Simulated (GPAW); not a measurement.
# Ti3InC (Pm-3m): the C K absorption edge, part 2 of 3

Aim: the near-edge shape at the C K edge of Ti3InC (Pm-3m), and what the core hole does to it.

GPAW 26.7.0; X-ray absorption from dipole matrix elements to empty bands, plane-wave PAW LDA.

So far. Step 2 (Ground state of the crystal): The mesh shows no gap, so the system is treated as a metal and the core electron is put at the Fermi level (neutral cell). Step 3 (Spectrum without a core hole, C atom 5): Main maxima below 24 eV (height): 0.7 eV (0.93), 3.7 eV (2.12), 8.8 eV (1.49), 14.0 eV (1.43) and 20.1 eV (0.62). A K edge sees empty p states; the first features are C p mixed into the empty d states of the Ti neighbours, and the broad ones above probably into the cations' higher empty bands.

### Step 5. Spectrum with XCH, C atom 5

The holes are 7.3 Å apart. In GPAW the data set carries the hole's charge, so charge=0 means a charged cell and charge=-1 a neutral one. The excited electron is kept in the cell, where it fills the lowest empty states and screens the hole. After the field has converged, empty bands are computed with the density fixed and the dipole matrix elements are summed.

Input file xas.py:

```python
import numpy as np
from ase import Atoms
from ase.parallel import parprint, paropen
from gpaw import GPAW, PW, FermiDirac, Mixer, MixerDif, setup_paths
from gpaw.test import gen
setup_paths.insert(0, '.')
gen('C', name='fch1s', xcname='LDA', corehole=(1, 0, 1), write_xml=True)
from gpaw.mpi import world
world.barrier()

atoms = Atoms('In4Ti12C4',
    cell=[[4.23556108, 4.23556108, 4.23556108],
     [-4.23556108, 4.23556108, -4.23556108],
     [-4.23556108, 4.23556108, 4.23556108]],
    scaled_positions=[[0, 0, 0],
     [0.5, 0.5, 0],
     [0, 0.5, 0.5],
     [0.5, 0, 0.5],
     [0.25, 0, 0.25],
     [0.75, 0.5, 0.25],
     [0.25, 0.5, 0.75],
     [0.75, 0, 0.75],
     [0.25, 0.75, 0],
     [0.75, 0.25, 0],
     [0.25, 0.25, 0.5],
     [0.75, 0.75, 0.5],
     [0.5, 0.25, 0.75],
     [0, 0.75, 0.75],
     [0.5, 0.75, 0.25],
     [0, 0.25, 0.25],
     [0.5, 0, 0],
     [0, 0.5, 0],
     [0.5, 0.5, 0.5],
     [0, 0, 0.5]],
    pbc=True)
atoms.calc = calc = GPAW(legacy_gpaw=True, mode=PW(430), xc='LDA', setups={16: 'fch1s'},
    kpts={'size': (4, 4, 4), 'gamma': True}, occupations=FermiDirac(0.1),
    charge=-1, mixer=Mixer(0.1, 5, 50), maxiter=150,
    convergence={'density': 0.0001}, txt='scf.txt')
energy = atoms.get_potential_energy() + calc.get_reference_energy()
ef = calc.get_fermi_level()
out = dict(energy=energy, fermi=ef, forces=atoms.get_forces().tolist())
parprint(f'all-electron energy {energy:.4f} eV, Fermi level {ef:.4f} eV')
ev = np.array([[calc.get_eigenvalues(k, s) for k in range(len(calc.get_ibz_k_points()))] for s in range(calc.get_number_of_spins())])
out['homo'], out['lumo'], out['counts'] = ev[ev < ef].max(), ev[ev > ef].min(), sorted(set((ev < ef).sum((0, 2)).tolist()))
out['filled'] = (ev[:, 0] < ef).sum(1).tolist()

from ase.units import Ha
from gpaw.xas import dipole_matrix_elements
nb = int(calc.get_number_of_electrons() / 2) + 243
top, nb = nb, nb + 8 + nb // 12
nscf = calc.fixed_density(kpts={'size': (5, 5, 5), 'gamma': True}, nbands=nb,
    convergence={'bands': top, 'eigenstates': 1e-5}, maxiter=60, txt='nscf.txt')
cell = atoms.cell.array
ops = [cell.T @ U.T @ np.linalg.inv(cell.T) for U in nscf.wfs.kd.symmetry.op_scc]
E = np.arange(-6, 34, 0.1)
fwhm = np.interp(E, [4, 25], [0.9, 3.5])
Y, X, zero, highest = 0, 0, 1e9, 1e9
for spin in range(nscf.get_number_of_spins()):
    wfs = nscf.wfs
    A = dipole_matrix_elements(wfs.setups[16])
    eps = np.zeros((wfs.kd.nibzkpts, nb))
    d = np.zeros((3, A.shape[1], wfs.kd.nibzkpts, nb), complex)
    for kpt in wfs.kpt_u:
        if kpt.s == spin and 16 in kpt.P_ani:
            eps[kpt.k] = kpt.eps_n * Ha
            d[:, :, kpt.k] = (kpt.weight * wfs.nspins / 2) ** 0.5 * np.inner(A, kpt.P_ani[16])
    world.sum(eps)
    world.sum(d)
    T = np.einsum('amkn,bmkn->abkn', d, d.conj()).real
    T = sum(np.einsum('ai,ijkn,bj->abkn', R, T, R) for R in ops) / len(ops)
    empty = eps > ef
    zero, highest = min(zero, eps[empty].min()), min(highest, eps[:, top - 1].min())
    lines = [(eps, T, empty)] if spin == 0 else lines + [(eps, T, empty)]
for eps, T, empty in lines:
    f = np.einsum('aakn->akn', T).reshape(3, -1)
    x = eps.ravel() - zero
    w = np.interp(x, E, fwhm) / 2.35482
    g = np.exp(-0.5 * ((E[:, None] - x) / w) ** 2) / (w * (2 * np.pi) ** 0.5)
    Y = Y + (f * empty.ravel()) @ g.T
    X = X + (f * ~empty.ravel()) @ g.T
out.update(E=E.round(2).tolist(), xas=Y.tolist(), xes=X.tolist(), zero=zero, valid=highest - zero, nk=len(eps), nb=nb)
for i in range(0, len(E), 10):
    parprint(f'{E[i]:7.2f}', *(f'{v:10.3e}' for v in Y[:, i]))
import json
with paropen('out.json', 'w') as f:
    json.dump(out, f)
```

Run with:

```sh
OMP_NUM_THREADS=1 mpirun -n 4 gpaw python xas.py
```

Numbers of over 12 decimals in the logs are rounded to 6 here.

The program printed:

```text
Input parameters:
  charge: -1
  convergence: {density: 0.0001}
  kpts: {gamma: True,
         size: (4, 4, 4)}
  maxiter: 150
  mixer: {backend: pulay,
          beta: 0.1,
          method: separate,
          nmaxold: 5,
          weight: 50}
  mode: {ecut: 430.0,
         name: pw}
  occupations: {fixmagmom: False,
                name: fermi-dirac,
                width: 0.1}
  setups: {16: fch1s}

Initialize ...

[... PAW data sets ...]

Reference energy: -921198.269550  # eV

Spin-paired calculation

[... convergence settings ...]
Symmetries present (total): 12
  [... symmetry matrices ...]

64 k-points: 4 x 4 x 4 Monkhorst-Pack grid + [1/8,1/8,1/8]
13 k-points in the irreducible part of the Brillouin zone
       k-points in crystal coordinates                weights
   0:     0.00000000    0.00000000    0.00000000          1/64
   1:     0.00000000    0.25000000    0.25000000          6/64
   2:     0.00000000    0.50000000    0.25000000          6/64
   3:     0.00000000    0.50000000    0.50000000          3/64
   4:     0.25000000    0.00000000    0.25000000          6/64
   5:     0.25000000    0.25000000   -0.25000000          2/64
   6:     0.25000000    0.25000000    0.25000000          6/64
   7:     0.25000000    0.50000000    0.00000000         12/64
   8:     0.25000000    0.50000000    0.50000000          6/64
   9:     0.50000000    0.25000000    0.00000000          6/64
          ...
  12:     0.50000000    0.50000000    0.50000000          1/64

Wave functions: Plane wave expansion
  Cutoff energy: 430.000 eV
  Number of coefficients (min, max): 6099, 6200
  Pulay-stress correction: 0.000000 eV/Ang^3 (de/decut=0.000000)
  Using FFTW library
  Wavefunction extrapolation:
    Improved wavefunction reuse through dual PAW basis

Occupation numbers: Fermi-Dirac:
  width: 0.1000  # eV

Eigensolver
   Davidson(niter=2)

Densities:
  Coarse grid: 36*36*36 grid
  Fine grid: 72*72*72 grid
  Total Charge: 0.000000

Density mixing:
  Method: separate
  Backend: pulay
  Linear mixing parameter: 0.1
  old densities: 5
  Width of damping distribution: 1.1
  Damping of long wavelength oscillations: 50

[... Hamiltonian set-up ...]
Number of atoms: 20
Number of atomic orbitals: 208
Number of bands in calculation: 132
Number of valence electrons: 213
Bands to converge: occupied

... initialized

Initializing position-dependent things.

Density initialized from atomic densities
Creating initial wave functions:
  132 bands from LCAO basis set

                           Ti

                      Ti
                       Ti In
                 Ti   C    Ti
                     Ti        Ti

           Ti      C  TiTi    C
               In         In
                   Ti

                     TiIn
                   C

Atomic positions and initial magnetic moments

Positions:
   0 In     0.000000    0.000000    0.000000    ( 0.0000,  0.0000,  0.0000)
   1 In     0.000000    4.235561    0.000000    ( 0.0000,  0.0000,  0.0000)
   2 In    -4.235561    4.235561    0.000000    ( 0.0000,  0.0000,  0.0000)
   3 In     0.000000    4.235561    4.235561    ( 0.0000,  0.0000,  0.0000)
   4 Ti     0.000000    2.117781    2.117781    ( 0.0000,  0.0000,  0.0000)
   5 Ti     0.000000    6.353342    2.117781    ( 0.0000,  0.0000,  0.0000)
   6 Ti    -4.235561    6.353342    2.117781    ( 0.0000,  0.0000,  0.0000)
[...]
17 C     -2.117781    2.117781   -2.117781    ( 0.0000,  0.0000,  0.0000)
  18 C     -2.117781    6.353342    2.117781    ( 0.0000,  0.0000,  0.0000)
  19 C     -2.117781    2.117781    2.117781    ( 0.0000,  0.0000,  0.0000)

Unit cell:
           periodic     x           y           z      points  spacing
  1. axis:    yes    4.235561    4.235561    4.235561    36     0.1664
  2. axis:    yes   -4.235561    4.235561   -4.235561    36     0.1664
  3. axis:    yes   -4.235561    4.235561    4.235561    36     0.1664

  Lengths:   7.336207   7.336207   7.336207
  Angles:   70.528779  70.528779 109.471221

Effective grid spacing dv^(1/3) = 0.1868

iter:   1  -208.049656
iter:   2  -184.445970   -0.18  -1.09
iter:   3  -175.272252   -0.37  -1.29
iter:   4  -171.553659   -0.19  -1.43
iter:   5  -172.363954   -1.15  -1.66
iter:   6  -172.044306   -1.95  -1.67
iter:   7  -171.764335   -1.91  -1.77
iter:   8  -171.579361   -1.57  -1.98
iter:   9  -171.585783   -2.48  -2.52
iter:  10  -171.752280   -1.76  -2.56
iter:  11  -171.572310   -1.90  -2.31
iter:  12  -171.573902   -2.80  -2.85
iter:  13  -171.573147c  -3.55  -2.96
iter:  14  -171.569177c  -3.33  -3.01
iter:  15  -171.568957c  -4.19  -3.39
iter:  16  -171.569043c  -4.72  -3.52
iter:  17  -171.569038c  -5.23  -3.65
iter:  18  -171.569015c  -4.70  -3.73
iter:  19  -171.568986c  -5.69  -3.95
iter:  20  -171.568976c  -5.38  -4.02c
iter:  21  -171.568989c  -5.68  -4.20c
iter:  22  -171.568979c  -5.67  -4.31c
iter:  23  -171.568978c  -6.51  -4.28c
iter:  24  -171.568980c  -6.06  -4.50c
iter:  25  -171.568978c  -6.82  -4.85c
iter:  26  -171.568972c  -6.46  -4.87c
iter:  27  -171.568972c  -7.14  -4.71c
iter:  28  -171.568975c  -6.83  -5.08c
iter:  29  -171.568974c  -7.53c -5.26c

Converged after 29 iterations.

Dipole moment: (-0.000000, -0.000000, -0.000000) |e|*Ang

Energy contributions relative to reference atoms: (reference = -921198.269550)

Kinetic:       +140.153140
Potential:     -142.135351
External:        +0.000000
XC:            -170.235712
Entropy (-ST):   -0.522270
Local:           +0.910084
SIC:             +0.000000
--------------------------
Free energy:   -171.830109
Extrapolated:  -171.568974

Showing only first 2 kpts
 Kpt  Band  Eigenvalues  Occupancy
  0   104      9.28136    0.42034
  0   105      9.31008    0.33286
  0   106      9.31008    0.33286
  0   107      9.31008    0.33286

  1   104      9.13706    1.05946
  1   105      9.14147    1.03749
  1   106      9.20784    0.71385
[...]
Fermi level: 9.14897

No gap
No difference between direct/indirect transitions

Forces in eV/Ang:
  0 In   -0.00000    0.00000    0.00000
  1 In   -0.00000    0.00000   -0.00000
  2 In    0.00000    0.00000    0.00000
  3 In    0.00000   -0.00000    0.00000
  4 Ti    0.13337   -0.00000   -0.00000
  5 Ti    0.00000    0.00000   -0.00000
  6 Ti   -0.00000   -0.00000    0.00000
[...]
17 C    -0.00000    0.00000   -0.00000
 18 C     0.00000    0.00000    0.00000
 19 C     0.00000    0.00000    0.00000
Scalar-relativistic atomic LDA calculation for C (Carbon, Z=6)
Core hole in 1s state (1s occupation: 1.0)
300 radial gridpoints.
|------------------------------------------------|
|------------------------------------------------|
[... the atom generator's iteration count ...]

Energy contributions:
-------------------------
Kinetic:      +26.191319
XC:            -3.250568
Potential:    -49.301465
-------------------------
Total:        -26.360713

state      eigenvalue         ekin         rmax
-----------------------------------------------
1s^1.0 :   -12.242791    17.075241        0.169
2s^2.0 :    -1.088966     2.357774        1.067
2p^2.0 :    -0.788324     2.200265        0.916
-----------------------------------------------
(units: Bohr and Hartree)

Generating PAW setup
Kinetic energy of the core from tauc = 17.083225
Cutoffs:
rc(s)=1.200
rc(p)=1.200
rc(d)=1.200
rc(vbar)=1.080
rc(comp)=1.200
rc(nct)=1.200

Kinetic energy of the core states: 17.075241
Charge: 1.0
Core electrons: 1.0
Valence electrons: 4.0
Pseudo-core charge: 0.009839
Shape function alpha=6.944
Pseudo-electron charge 3.948111
state    eigenvalue         norm
--------------------------------
2s(2) :    -1.088966     1.079442
*s    :    -0.088966
2p(2) :    -0.788324     0.889693
*p    :     0.211676
*d    :     0.000000
--------------------------------

Diagonalizing with gridspacing h=0.050

state   all-electron     PAW
-------------------------------
2s:      -1.088966    -1.089850
2p:      -0.788324    -0.789871
*d:                   -0.068511
*f:                   -0.014334
-------------------------------
all-electron energy -921369.8385 eV, Fermi level 9.1490 eV
[...]
31.00  1.600e-04  1.600e-04  1.600e-04
  32.00  1.467e-04  1.467e-04  1.467e-04
  33.00  1.422e-04  1.422e-04  1.422e-04
```

Elapsed: 14 min, on 4 MPI ranks of Arm Neoverse V1, shared host; peak memory 0.81 GiB.

The C K spectrum, C atom 5, excited-electron core hole (neutral cell) (energy from the lowest empty level; intensity scaled to a mean of 1 over the first 20 eV):

```tsv
E (eV)	intensity
-2.0	0.00
-1.0	0.00
0.0	0.58
1.0	0.81
2.0	0.76
3.0	2.90
4.0	1.75
5.0	0.97
6.0	0.99
7.0	1.27
8.0	1.34
9.0	1.00
10.0	0.62
11.0	0.74
12.0	1.09
13.0	1.23
14.0	0.99
15.0	0.67
16.0	0.47
17.0	0.44
18.0	0.49
19.0	0.57
20.0	0.60
21.0	0.58
22.0	0.59
23.0	0.69
24.0	0.79
25.0	0.80
26.0	0.73
27.0	0.67
28.0	0.66
29.0	0.70
30.0	0.71
31.0	0.67
32.0	0.62
```

Main maxima below 24 eV (height): 0.5 eV (1.16), 2.8 eV (3.04), 7.5 eV (1.43) and 12.8 eV (1.24). 

The total-energy difference is 285.48 eV. One term is added: -6.67 eV, since the hole is spin-paired here and a spin-polarised one costs that much less in the free atom (computed apart). The photon energy is then 278.81 eV. The functional leaves an error in such absolute values: in the free atom LDA prices this hole 2.9 eV below PBE (computed apart), and PBE is itself good to a few eV.

### Step 6. Spectrum with FCH, C atom 5

The holes are 7.3 Å apart. In GPAW the data set carries the hole's charge, so charge=0 means a charged cell and charge=-1 a neutral one. The excited electron is left out and a uniform background balances the charge. After the field has converged, empty bands are computed with the density fixed and the dipole matrix elements are summed.

Changed against the first core-hole run: core hole to FCH.

xas.py: that of step 5 with these lines changed.

```diff
@@ -37,3 +37,3 @@
     kpts={'size': (4, 4, 4), 'gamma': True}, occupations=FermiDirac(0.1),
-    charge=-1, mixer=Mixer(0.1, 5, 50), maxiter=150,
+    charge=0, mixer=Mixer(0.1, 5, 50), maxiter=150,
     convergence={'density': 0.0001}, txt='scf.txt')
```

The program printed:

```text
Input parameters:
  convergence: {density: 0.0001}
  kpts: {gamma: True,
         size: (4, 4, 4)}
  maxiter: 150
  mixer: {backend: pulay,
          beta: 0.1,
          method: separate,
          nmaxold: 5,
          weight: 50}
  mode: {ecut: 430.0,
         name: pw}
  occupations: {fixmagmom: False,
                name: fermi-dirac,
                width: 0.1}
  setups: {16: fch1s}

Initialize ...

[...]
*p    :     0.211676
*d    :     0.000000
--------------------------------

Diagonalizing with gridspacing h=0.050

state   all-electron     PAW
-------------------------------
2s:      -1.088966    -1.089850
2p:      -0.788324    -0.789871
*d:                   -0.068511
*f:                   -0.014334
-------------------------------
all-electron energy -921378.9443 eV, Fermi level 9.0418 eV
[...]
32.00  1.484e-04  1.484e-04  1.484e-04
  33.00  1.422e-04  1.422e-04  1.422e-04
[key lines of the parts left out:]
Converged after 28 iterations.
Dipole moment: (-0.000000, -0.000000, -0.000000) |e|*Ang
Free energy:   -180.925594
Fermi level: 9.04179
```

Wall time 13 min (4 MPI ranks); peak memory 0.81 GiB.

```tsv
E (eV)	first run	this run
-2.0	0.00	0.00
-1.0	0.00	0.00
0.0	0.58	0.49
1.0	0.81	0.85
2.0	0.76	0.65
3.0	2.90	3.01
4.0	1.75	1.76
5.0	0.97	0.99
6.0	0.99	1.00
7.0	1.27	1.21
8.0	1.34	1.37
9.0	1.00	1.03
10.0	0.62	0.63
11.0	0.74	0.69
12.0	1.09	1.05
13.0	1.23	1.23
14.0	0.99	1.03
15.0	0.67	0.71
16.0	0.47	0.49
17.0	0.44	0.43
18.0	0.49	0.49
19.0	0.57	0.56
20.0	0.60	0.59
21.0	0.58	0.58
22.0	0.59	0.58
23.0	0.69	0.68
24.0	0.79	0.78
25.0	0.80	0.80
26.0	0.73	0.74
27.0	0.67	0.67
28.0	0.66	0.66
29.0	0.70	0.69
30.0	0.71	0.72
31.0	0.67	0.68
32.0	0.62	0.62
```

Against the first run the r.m.s. difference is 4 %. The highest intensity below 16 eV goes from 2.8 eV (3.04) to 2.9 eV (3.09).

The photon energy of the zero moves by -0.05 eV.

### Step 7. Reference energy of the cell

The cell and mesh change for the next run, so it gets a reference energy of its own.

Input file scf.py:

```python
import numpy as np
from ase import Atoms
from ase.parallel import parprint, paropen
from gpaw import GPAW, PW, FermiDirac, Mixer, MixerDif, setup_paths
from gpaw.test import gen
setup_paths.insert(0, '.')
gen('C', name='nch1s', xcname='LDA', corehole=(1, 0, 0), write_xml=True)
from gpaw.mpi import world
world.barrier()

atoms = Atoms('InTi3C',
    cell=[[4.23556108, 0, 0],
     [0, 4.23556108, 0],
     [0, 0, 4.23556108]],
    scaled_positions=[[0, 0, 0],
     [0, 0.5, 0.5],
     [0.5, 0, 0.5],
     [0.5, 0.5, 0],
     [0.5, 0.5, 0.5]],
    pbc=True)
atoms.calc = calc = GPAW(legacy_gpaw=True, mode=PW(430), xc='LDA', setups={4: 'nch1s'},
    kpts={'size': (6, 6, 6), 'gamma': True}, occupations=FermiDirac(0.1),
    charge=0, mixer=Mixer(0.1, 5, 50), maxiter=150,
    convergence={'density': 0.0001}, txt='scf.txt')
energy = atoms.get_potential_energy() + calc.get_reference_energy()
ef = calc.get_fermi_level()
out = dict(energy=energy, fermi=ef, forces=atoms.get_forces().tolist())
parprint(f'all-electron energy {energy:.4f} eV, Fermi level {ef:.4f} eV')
ev = np.array([[calc.get_eigenvalues(k, s) for k in range(len(calc.get_ibz_k_points()))] for s in range(calc.get_number_of_spins())])
out['homo'], out['lumo'], out['counts'] = ev[ev < ef].max(), ev[ev > ef].min(), sorted(set((ev < ef).sum((0, 2)).tolist()))
out['filled'] = (ev[:, 0] < ef).sum(1).tolist()
import json
with paropen('out.json', 'w') as f:
    json.dump(out, f)
```

Run with:

```sh
OMP_NUM_THREADS=1 mpirun -n 4 gpaw python scf.py
```

The program printed:

```text
Input parameters:
  convergence: {density: 0.0001}
  kpts: {gamma: True,
         size: (6, 6, 6)}
  maxiter: 150
  mixer: {backend: pulay,
          beta: 0.1,
          method: separate,
          nmaxold: 5,
          weight: 50}
  mode: {ecut: 430.0,
         name: pw}
  occupations: {fixmagmom: False,
                name: fermi-dirac,
                width: 0.1}
  setups: {4: nch1s}

Initialize ...

[...]
2s(2) :    -0.501207     1.045313
*s    :     0.498793
2p(2) :    -0.198967     0.954320
*p    :     0.801033
*d    :     0.000000
--------------------------------

Diagonalizing with gridspacing h=0.050

state   all-electron     PAW
-------------------------------
2s:      -0.501207    -0.501829
2p:      -0.198967    -0.199729
*d:                    0.045938
*f:                    0.074849
-------------------------------
all-electron energy -230413.8303 eV, Fermi level 9.0745 eV
[key lines of the parts left out:]
Converged after 21 iterations.
Dipole moment: (-0.000000, -0.000000, -0.000000) |e|*Ang
Free energy:    -38.950288
Fermi level: 9.07446
```

It took 13 s on 4 MPI ranks; peak memory 0.19 GiB; 50 s of CPU time.

(Continued in part 3 of 3.)

[Banner, clock and machine lines of the logs are left out without a mark of their own.]

[Logs are printed without paths, hosts, clocks, repeated set-up lines and the standing remarks that a program may print on its own settings, such as how far it seeks lower states.]

[Hosts, paths, dates, database ids (printed as entryN), source tags and the programs' standing remarks are cut or masked in the printed files.]

[Lists of maxima count a maximum above −3 eV only where it reaches 4 % of the highest in the window and stands out from its surroundings by 2 % of it (1.5 % where it reaches 55 %); shoulders and weaker maxima are passed over, and of the rest the first, up to two pre-edge ones and the few strongest are named.]
